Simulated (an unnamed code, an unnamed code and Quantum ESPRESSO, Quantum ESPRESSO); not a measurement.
**Computing U for Co in LiCoSe2 in the alpha-NaFeO2 structure**

Wanted: U for Co in LiCoSe2 in the alpha-NaFeO2 structure without fitting to experiment.

Main program and level: the unnamed code and Quantum ESPRESSO 7.5; functionals named at each step; plane waves, U on orthogonalised atomic orbitals unless named otherwise, collinear spin, no spin–orbit coupling.

## 1. Set-up

The structure is trigonal, space group R-3m (No. 166). Conventional cell: a = 3.715 Å, b = 3.715 Å, c = 17.801 Å, α = 90.00°, β = 90.00°, γ = 120.00°. Nearest to Li lie 6 Se at 2.66 Å. Nearest to Co lie 6 Se at 2.56 Å. Nearest to Se lie 3 Co at 2.56 Å and 3 Li at 2.66 Å. alpha-NaFeO2 prototype, lattice guessed from radii. Farther neighbours and most contacts between anions are not listed.

This cell was built for the study (alpha-NaFeO2 prototype, lattice guessed from radii), not taken from an experiment; the compound need not form in this structure.

The cell was relaxed beforehand in the unnamed code under PBE with U = 3.15 eV on Co d, ortho-atomic projectors, D3(BJ) dispersion, from parallel moments.

## 2. The reference order

The response depends on the magnetic state, so a state is chosen first, with a typed U.

One start converged, under PBE with U = 3.32 eV on Co d, ortho-atomic projectors, Quantum ESPRESSO with GBRV potentials.

Contents of pw.in:

```
&control
  calculation = 'scf'
  prefix = 'pw'
  outdir = './tmp/'
  pseudo_dir = './pseudo/'
  verbosity = 'low'
/
&system
  ibrav = 0
  nat = 4
  ntyp = 3
  ecutwfc = 45
  ecutrho = 360
  nbnd = 26
  occupations = 'smearing'
  smearing = 'fd'
  degauss = 0.00367493
  nspin = 2
  starting_magnetization(1) = 0.1765
/
&electrons
  conv_thr = 1.0e-08
  electron_maxstep = 120
  mixing_beta = 0.3
  mixing_mode = 'plain'
/
ATOMIC_SPECIES
  Co 58.9332 Co.upf
  Li 6.9400 Li.upf
  Se 78.9710 Se.upf
CELL_PARAMETERS angstrom
  1.85740286 1.07237204 5.93373614
  -1.85740286 1.07237204 5.93373614
  0.00000000 -2.14474409 5.93373614
ATOMIC_POSITIONS crystal
  Co 0.50000000 0.50000000 0.50000000
  Li 0.00000000 0.00000000 0.00000000
  Se 0.24467290 0.24467290 0.24467290
  Se 0.75532710 0.75532710 0.75532710
K_POINTS automatic
  8 8 8 0 0 0
HUBBARD {ortho-atomic}
U Co-3d 3.32
```

Started as:

```sh
> OMP_NUM_THREADS=1 mpirun -n 8 pw.x -nk 8 -in pw.in > pw.out
```

Output:

```text
Program PWSCF v.7.5 starts
[...]
unit-cell volume          =     478.5504 (a.u.)^3
     number of atoms/cell      =            4
[...]
number of electrons       =        32.00
     number of Kohn-Sham states=           26
     kinetic-energy cutoff     =      45.0000  Ry
     charge density cutoff     =     360.0000  Ry
     scf convergence threshold =      1.0E-08
[...]
Exchange-correlation= SLA  PW   PBE  PBE
[...]
Hubbard projectors: ortho-atomic
     Hubbard parameters of DFT+U (Dudarev formulation) in eV:
[...]
atomic species   magnetization
[...]
12 Sym. Ops., with inversion, found
[...]
number of k points=    65  Fermi-Dirac smearing, width (Ry)=  0.0037
[...]
Number of occupied Hubbard levels =    7.0000
     Atomic wfc used for Hubbard projectors are orthogonalized
[...]
iteration #  1     ecut=    45.00 Ry     beta= 0.30
[...]
Number of occupied Hubbard levels =    3.5031
     total energy              =    -393.48001099 Ry
     estimated scf accuracy    <      18.38484441 Ry
     total magnetization       =     3.36 Bohr mag/cell
     absolute magnetization    =     3.38 Bohr mag/cell
     iteration #  2     ecut=    45.00 Ry     beta= 0.30
[...]
total energy              =    -399.09337686 Ry
     estimated scf accuracy    <      21.97100414 Ry
     total magnetization       =     0.19 Bohr mag/cell
[...]
atom   3 (R=0.167)  charge=  3.8527  magn= -0.2353
     atom   4 (R=0.167)  charge=  3.8527  magn= -0.2353
     End of self-consistent calculation
     =================== HUBBARD OCCUPATIONS ===================
     ------------------------ ATOM    1 ------------------------
     Tr[ns(  1)] (up, down, total) =   4.64722  3.01826  7.66548
     Atomic magnetic moment for atom   1 =   1.62896
     SPIN  1
     eigenvalues:
       0.848  0.848  0.982  0.982  0.986
     eigenvectors (columns):
      -0.000 -0.000 -0.000  0.000 -1.000
       0.719  0.368  0.394  0.438  0.000
[...]
occupation matrix ns (before diag.):
[...]
SPIN  2
     eigenvalues:
[...]
eigenvectors (columns):
[...]
occupation matrix ns (before diag.):
[...]
-0.000  0.000  0.377  0.666  0.000
      -0.000  0.377 -0.000  0.000  0.666
     Number of occupied Hubbard levels =    7.6655
     Number of k-points >= 100: set verbosity='high' to print the bands.
     the Fermi energy is     7.0478 ev
!    total energy              =    -400.15734941 Ry
     estimated scf accuracy    <          2.4E-09 Ry
     smearing contrib. (-TS)   =      -0.00193094 Ry
     internal energy E=F+TS    =    -400.15541847 Ry
     The total energy is F=E-TS. E is the sum of the following terms:
     one-electron contribution =    -295.50725295 Ry
     hartree contribution      =     158.59568189 Ry
     xc contribution           =     -95.52256079 Ry
     ewald contribution        =    -167.83203528 Ry
     Hubbard energy            =       0.11074866 Ry
     total magnetization       =     0.92 Bohr mag/cell
     absolute magnetization    =     2.34 Bohr mag/cell
     convergence has been achieved in  29 iterations
=------------------------------------------------------------------------------=
   JOB DONE.
=------------------------------------------------------------------------------=
```

It took 2.2 min on 8 MPI ranks of Arm Neoverse V2, shared host; peak memory 1.7 GiB; 18 min of CPU time.

Spin moment in the sphere by atom:

```csv
atom,spin moment in the sphere (μB)
Li1,0.00
Co2,1.61
Se3,-0.24
Se4,-0.24
```

## 3. Reference state for the response (PBE, q = 0 alone, QE, GBRV)

The response needs a tightly converged ground state with the Hubbard machinery on and a vanishing or chosen U.

The potential files are GBRV's for PBE; pw.x takes the functional from them. The tables below number the atoms in the order of the source structure, while pw.in lists the atoms with a U first.

Changes to pw.in since step 2:

```diff
@@ -14,2 +14,3 @@
   nbnd = 26
+  force_symmorphic = .true.
   occupations = 'smearing'
@@ -18,6 +19,6 @@
   nspin = 2
-  starting_magnetization(1) = 0.1765
+  starting_magnetization(1) = 0.1059
 /
 &electrons
-  conv_thr = 1.0e-08
+  conv_thr = 1.0e-11
   electron_maxstep = 120
@@ -40,4 +41,4 @@
 K_POINTS automatic
-  8 8 8 0 0 0
+  5 5 5 0 0 0
 HUBBARD {ortho-atomic}
-U Co-3d 3.32
+U Co-3d 1e-08
```

Output:

```text
[banner, memory and clock lines left out]
Program PWSCF v.7.5 starts
[...]
unit-cell volume          =     478.5504 (a.u.)^3
     number of atoms/cell      =            4
[...]
number of electrons       =        32.00
     number of Kohn-Sham states=           26
     kinetic-energy cutoff     =      45.0000  Ry
     charge density cutoff     =     360.0000  Ry
     scf convergence threshold =      1.0E-11
[...]
Exchange-correlation= SLA  PW   PBE  PBE
[...]
Hubbard projectors: ortho-atomic
     Hubbard parameters of DFT+U (Dudarev formulation) in eV:
[...]
atomic species   magnetization
[...]
12 Sym. Ops., with inversion, found
[...]
number of k points=    19  Fermi-Dirac smearing, width (Ry)=  0.0037
[...]
Number of occupied Hubbard levels =    7.0000
     Atomic wfc used for Hubbard projectors are orthogonalized
[...]
iteration #  1     ecut=    45.00 Ry     beta= 0.30
[...]
Number of occupied Hubbard levels =    1.8866
     total energy              =    -388.21476577 Ry
     estimated scf accuracy    <      29.88809789 Ry
     total magnetization       =     0.78 Bohr mag/cell
     absolute magnetization    =     0.82 Bohr mag/cell
     iteration #  2     ecut=    45.00 Ry     beta= 0.30
[...]
total energy              =    -400.16783498 Ry
     estimated scf accuracy    <      31.80350072 Ry
[...]
k = 0.0000-0.3922 0.0709 (  2452 PWs)   bands (ev):
[...]
k = 0.0000-0.7845 0.1418 (  2450 PWs)   bands (ev):
[...]
k =-0.3397 0.9806-0.0709 (  2424 PWs)   bands (ev):
[...]
k =-0.6794-0.3922 0.2836 (  2438 PWs)   bands (ev):
[...]
k = 0.0000-0.3922 0.2836 (  2442 PWs)   bands (ev):
[...]
k =-0.3397-0.1961 0.3544 (  2453 PWs)   bands (ev):
[...]
k =-0.3397 1.3728 0.0709 (  2440 PWs)   bands (ev):
[...]
k =-0.3397 0.9806 0.1418 (  2425 PWs)   bands (ev):
[...]
k = 1.0191 0.5884-0.2127 (  2437 PWs)   bands (ev):
[...]
k = 0.0000 0.0000 0.4253 (  2433 PWs)   bands (ev):
[...]
15.9085  17.4895
          k = 0.0000 1.5690 0.1418 (  2453 PWs)   bands (ev):
[...]
3.7398   4.7468   4.8350   5.7092   5.8331   6.3390   6.9224   7.1406
     7.7857   8.7005  12.7079  13.3454  14.3045  14.6509  15.0967  15.5139
    16.0393  17.2172
     the Fermi energy is     7.3918 ev
!    total energy              =    -400.30599088 Ry
     estimated scf accuracy    <          9.5E-12 Ry
     smearing contrib. (-TS)   =      -0.00028238 Ry
     internal energy E=F+TS    =    -400.30570850 Ry
     The total energy is F=E-TS. E is the sum of the following terms:
     one-electron contribution =    -295.50974234 Ry
     hartree contribution      =     158.44698719 Ry
     xc contribution           =     -95.41091807 Ry
     ewald contribution        =    -167.83203528 Ry
     Hubbard energy            =       0.00000000 Ry
     total magnetization       =    -0.00 Bohr mag/cell
     absolute magnetization    =     0.00 Bohr mag/cell
     convergence has been achieved in  24 iterations
```

It took 46 s on 8 MPI ranks; peak memory 1.5 GiB; 6.1 min of CPU time.

Read from the output:

```yaml
magnetization: 0 μB
final_state: non-magnetic
largest_moment: 0 μB
```

The largest moment is 0.00 μB here against 1.61 μB in the state chosen above, so the response is measured on a state that differs from it.

## 4. Reference state for the response, fixed occupations (PBE, q = 0 alone, QE, GBRV)

hp.x divides by the density of states at the Fermi energy when occupations are smeared, so a state with whole occupations is run again with fixed ones.

Changes to pw.in since step 3:

```diff
@@ -15,7 +15,5 @@
   force_symmorphic = .true.
-  occupations = 'smearing'
-  smearing = 'fd'
-  degauss = 0.00367493
+  occupations = 'fixed'
+  tot_magnetization = 0
   nspin = 2
-  starting_magnetization(1) = 0.1059
 /
@@ -26,2 +24,4 @@
   mixing_mode = 'plain'
+  startingpot = 'file'
+  startingwfc = 'file'
 /
```

Output:

```text
[banner, memory and clock lines left out]
Program PWSCF v.7.5 starts
[...]
unit-cell volume          =     478.5504 (a.u.)^3
     number of atoms/cell      =            4
[...]
number of electrons       =        32.00 (up:  16.00, down:  16.00)
     number of Kohn-Sham states=           26
     kinetic-energy cutoff     =      45.0000  Ry
     charge density cutoff     =     360.0000  Ry
     scf convergence threshold =      1.0E-11
[...]
Exchange-correlation= SLA  PW   PBE  PBE
[...]
Hubbard projectors: ortho-atomic
     Hubbard parameters of DFT+U (Dudarev formulation) in eV:
[...]
atomic species   magnetization
[...]
12 Sym. Ops., with inversion, found
[...]
number of k points=    19
[...]
Number of occupied Hubbard levels =    7.7355
     Atomic wfc used for Hubbard projectors are orthogonalized
[...]
iteration #  1     ecut=    45.00 Ry     beta= 0.30
[...]
Number of occupied Hubbard levels =    7.7327
[...]
total energy              =    -400.30591715 Ry
     estimated scf accuracy    <       0.00000700 Ry
     total magnetization       =     0.00 Bohr mag/cell
     absolute magnetization    =     0.00 Bohr mag/cell
     iteration #  2     ecut=    45.00 Ry     beta= 0.30
[...]
total energy              =    -400.30591606 Ry
     estimated scf accuracy    <       0.00004915 Ry
     total magnetization       =     0.00 Bohr mag/cell
[...]
k = 1.0191 0.5884-0.2127 (  2437 PWs)   bands (ev):
[...]
------ SPIN DOWN ----------
[...]
k = 0.0000-0.3922 0.0709 (  2452 PWs)   bands (ev):
[...]
k = 0.0000-0.7845 0.1418 (  2450 PWs)   bands (ev):
[...]
k =-0.3397 0.9806-0.0709 (  2424 PWs)   bands (ev):
[...]
k =-0.6794-0.3922 0.2836 (  2438 PWs)   bands (ev):
[...]
k = 0.0000-0.3922 0.2836 (  2442 PWs)   bands (ev):
[...]
k =-0.3397-0.1961 0.3544 (  2453 PWs)   bands (ev):
[...]
k =-0.3397 1.3728 0.0709 (  2440 PWs)   bands (ev):
[...]
k =-0.3397 0.9806 0.1418 (  2425 PWs)   bands (ev):
[...]
k = 1.0191 0.5884-0.2127 (  2437 PWs)   bands (ev):
[...]
k = 0.0000 0.0000 0.4253 (  2433 PWs)   bands (ev):
[...]
15.9097  17.4901
          k = 0.0000 1.5690 0.1418 (  2453 PWs)   bands (ev):
[...]
3.7405   4.7461   4.8348   5.7085   5.8341   6.3366   6.9210   7.1387
     7.7842   8.6996  12.7079  13.3454  14.3050  14.6509  15.0970  15.5143
    16.0398  17.2172
     highest occupied, lowest unoccupied level (ev):     7.3366    7.5165
!    total energy              =    -400.30591953 Ry
     estimated scf accuracy    <          3.6E-12 Ry
     The total energy is the sum of the following terms:
     one-electron contribution =    -295.50692089 Ry
     hartree contribution      =     158.44418665 Ry
     xc contribution           =     -95.41115001 Ry
     ewald contribution        =    -167.83203528 Ry
     Hubbard energy            =       0.00000000 Ry
     total magnetization       =    -0.00 Bohr mag/cell
     absolute magnetization    =     0.00 Bohr mag/cell
     convergence has been achieved in   8 iterations
```

The job ended after 16 s (8 MPI ranks; peak memory 1.6 GiB; 2.1 min of CPU time).

This step gave:

```
magnetization  : 0 μB
final state    : non-magnetic
largest moment : 0 μB
```

The largest moment is 0.00 μB here against 1.61 μB in the state chosen above, so the response is measured on a state that differs from it.

## 5. PBE, q = 0 alone, QE, GBRV

The cheapest recipe shifts the site in the one cell. hp.x does this by perturbation theory on a saved ground state with a vanishing U.

Contents of hp.in:

```
&inputhp
  prefix = 'pw'
  outdir = './tmp/'
  nq1 = 1, nq2 = 1, nq3 = 1
  conv_thr_chi = 1.0e-06
  iverbosity = 2
/
```

Started as:

```sh
> OMP_NUM_THREADS=1 mpirun -n 8 hp.x -nk 8 -in hp.in > hp.out
```

Output:

```text
[banner, memory and clock lines left out]
Program HP v.7.5 starts
[...]
Calculation of Hubbard parameters using the HP code based on DFPT
[...]
Exchange-correlation= PBE
[...]
unit-cell volume          =      478.5504 (a.u.)^3
     number of atoms/cell      =             4
[...]
Input Hubbard parameters (in eV):
[...]
The grid of q-points ( 1, 1, 1)  (  1 q-points ) :
[...]
Calculation for q #   1 = (   0.0000000   0.0000000   0.0000000 )
[...]
G cutoff = 1296.3534  (  55117 G-vectors)     FFT grid: ( 75, 75, 75)
     G cutoff =  648.1767  (  19391 G-vectors)  smooth grid: ( 54, 54, 54)
[...]
Atomic wfc used for the projector on the Hubbard manifold are orthogonalized
[...]
atom #  1   q point #   1   iter #   1
      chi:   1  -0.5787789652
[...]
atom #  1   q point #   1   iter #   2
      chi:   1   1.2436007392   residue:    1.8223797044
[...]
atom #  1   q point #   1   iter #   3
      chi:   1  -0.1101243805   residue:    1.3537251197
[...]
atom #  1   q point #   1   iter #   4
      chi:   1  -0.1172164585   residue:    0.0070920781
[...]
atom #  1   q point #   1   iter #   5
      chi:   1  -0.1133653642   residue:    0.0038510943
[...]
atom #  1   q point #   1   iter #   6
      chi:   1  -0.1107900150   residue:    0.0025753493
[...]
atom #  1   q point #   1   iter #   7
      chi:   1  -0.1117701268   residue:    0.0009801119
[...]
atom #  1   q point #   1   iter #   8
      chi:   1  -0.1117391527   residue:    0.0000309741
[...]
atom #  1   q point #   1   iter #   9
      chi:   1  -0.1117481783   residue:    0.0000090256
[...]
atom #  1   q point #   1   iter #  10
      chi:   1  -0.1117476785   residue:    0.0000004999
[...]
CONVERGENCE HAS BEEN REACHED
[...]
q #   1 =  0.000000000   0.000000000   0.000000000
     Post-processing calculation of Hubbard parameters ...
[...]
```

It took 98 s on 8 MPI ranks; peak memory 3 GiB; 13 min of CPU time.

The response of each shell:

```csv
site,electrons,χ₀ (1/eV),χ (1/eV),U (eV)
Co (site 1 of hp.x),7.735,-0.5788,-0.1117,7.22
```

For Co the on-site elements alone give 1/χ₀ − 1/χ = 7.22 eV, and the program reports 7.22 eV from the full matrices.

Hubbard_parameters.dat:

```text
=-------------------------------------------------------------------------------=

                                 Hubbard U parameters:

       site n.  type  label  spin  new_type  new_label  manifold  Hubbard U (eV)
         1        1   Co       0      1         Co         3d       7.2210

  =-------------------------------------------------------------------------------=

          chi0 matrix :
   -0.578779

          chi matrix :
   -0.111748

        chi0^{-1} matrix :
   -1.727775

        chi^{-1} matrix :
   -8.948732

         Hubbard matrix :
    7.220956
```

U on Co is 7.22 eV. All images of the site are shifted together here, so the value is not converged.

The response is measured on a state that is non-magnetic.

## 6. SCF at the computed U (PBE+U (7.22 eV, computed), QE, GBRV)

A last run at the computed value shows what it does to the state.

Changes to pw.in since step 4:

```diff
@@ -14,9 +14,10 @@
   nbnd = 26
-  force_symmorphic = .true.
-  occupations = 'fixed'
-  tot_magnetization = 0
+  occupations = 'smearing'
+  smearing = 'fd'
+  degauss = 0.00367493
   nspin = 2
+  starting_magnetization(1) = 0.1059
 /
 &electrons
-  conv_thr = 1.0e-11
+  conv_thr = 1.0e-08
   electron_maxstep = 120
@@ -24,4 +25,2 @@
   mixing_mode = 'plain'
-  startingpot = 'file'
-  startingwfc = 'file'
 /
@@ -43,2 +42,2 @@
 HUBBARD {ortho-atomic}
-U Co-3d 1e-08
+U Co-3d 7.22
```

Started as:

```sh
> OMP_NUM_THREADS=1 mpirun -n 8 pw.x -nk 8 -in pw.in > pw.out
```

Output:

```text
[banner, memory and clock lines left out]
Program PWSCF v.7.5 starts
[...]
unit-cell volume          =     478.5504 (a.u.)^3
     number of atoms/cell      =            4
[...]
number of electrons       =        32.00
     number of Kohn-Sham states=           26
     kinetic-energy cutoff     =      45.0000  Ry
     charge density cutoff     =     360.0000  Ry
[...]
The total energy is F=E-TS. E is the sum of the following terms:
     one-electron contribution =    -293.55758272 Ry
     hartree contribution      =     156.69214926 Ry
     xc contribution           =     -95.53620344 Ry
     ewald contribution        =    -167.83203528 Ry
     Hubbard energy            =       0.24833577 Ry
     total magnetization       =     2.94 Bohr mag/cell
     absolute magnetization    =     3.01 Bohr mag/cell
     convergence has been achieved in  31 iterations
[key lines of the parts left out:]
!    total energy              =    -399.98817091 Ry
the Fermi energy is     7.3413 ev
```

The job ended after 52 s (8 MPI ranks; peak memory 1.6 GiB).

This step gave:

* magnetization: 2.94 μB
* final state: ferromagnetic
* largest moment: 2.644 μB

## 7. Reference state for the response (PBE, q-mesh 2×2×2, QE, GBRV)

The response needs a tightly converged ground state with the Hubbard machinery on and a vanishing or chosen U.

Changes to pw.in since step 6:

```diff
@@ -14,2 +14,3 @@
   nbnd = 26
+  force_symmorphic = .true.
   occupations = 'smearing'
@@ -21,3 +22,3 @@
 &electrons
-  conv_thr = 1.0e-08
+  conv_thr = 1.0e-11
   electron_maxstep = 120
@@ -40,4 +41,4 @@
 K_POINTS automatic
-  5 5 5 0 0 0
+  6 6 6 0 0 0
 HUBBARD {ortho-atomic}
-U Co-3d 7.22
+U Co-3d 1e-08
```

Output:

```text
[banner, memory and clock lines left out]
Program PWSCF v.7.5 starts
[...]
unit-cell volume          =     478.5504 (a.u.)^3
     number of atoms/cell      =            4
[...]
number of electrons       =        32.00
     number of Kohn-Sham states=           26
     kinetic-energy cutoff     =      45.0000  Ry
     charge density cutoff     =     360.0000  Ry
[...]
The total energy is F=E-TS. E is the sum of the following terms:
     one-electron contribution =    -295.51826892 Ry
     hartree contribution      =     158.45601752 Ry
     xc contribution           =     -95.41186236 Ry
     ewald contribution        =    -167.83203528 Ry
     Hubbard energy            =       0.00000000 Ry
     total magnetization       =     0.00 Bohr mag/cell
     absolute magnetization    =     0.00 Bohr mag/cell
     convergence has been achieved in  24 iterations
[key lines of the parts left out:]
!    total energy              =    -400.30637107 Ry
the Fermi energy is     7.4215 ev
```

The job ended after 66 s (8 MPI ranks; peak memory 1.6 GiB).

Numbers from this step:

| Property | Result |
| --- | --- |
| magnetization | 0 μB |
| final state | non-magnetic |
| largest moment | 0 μB |

The largest moment is 0.00 μB here against 1.61 μB in the state chosen above, so the response is measured on a state that differs from it.

(Part 1 of 3 ends here.)

[Logs and program files are shortened in this print: banners, set-up blocks, solver, clock and traceback lines can be left out without a mark of their own.]

[Logs are printed without paths, hosts, clocks, repeated set-up lines and the standing remarks that a program may print on its own settings, such as how far it seeks lower states.]

[Hosts, paths, dates, database ids (printed as entryN), source tags and the programs' standing remarks are cut or masked in the printed files.]

[Where a cell is said to come from a database of computed structures, the database is the Materials Project.]
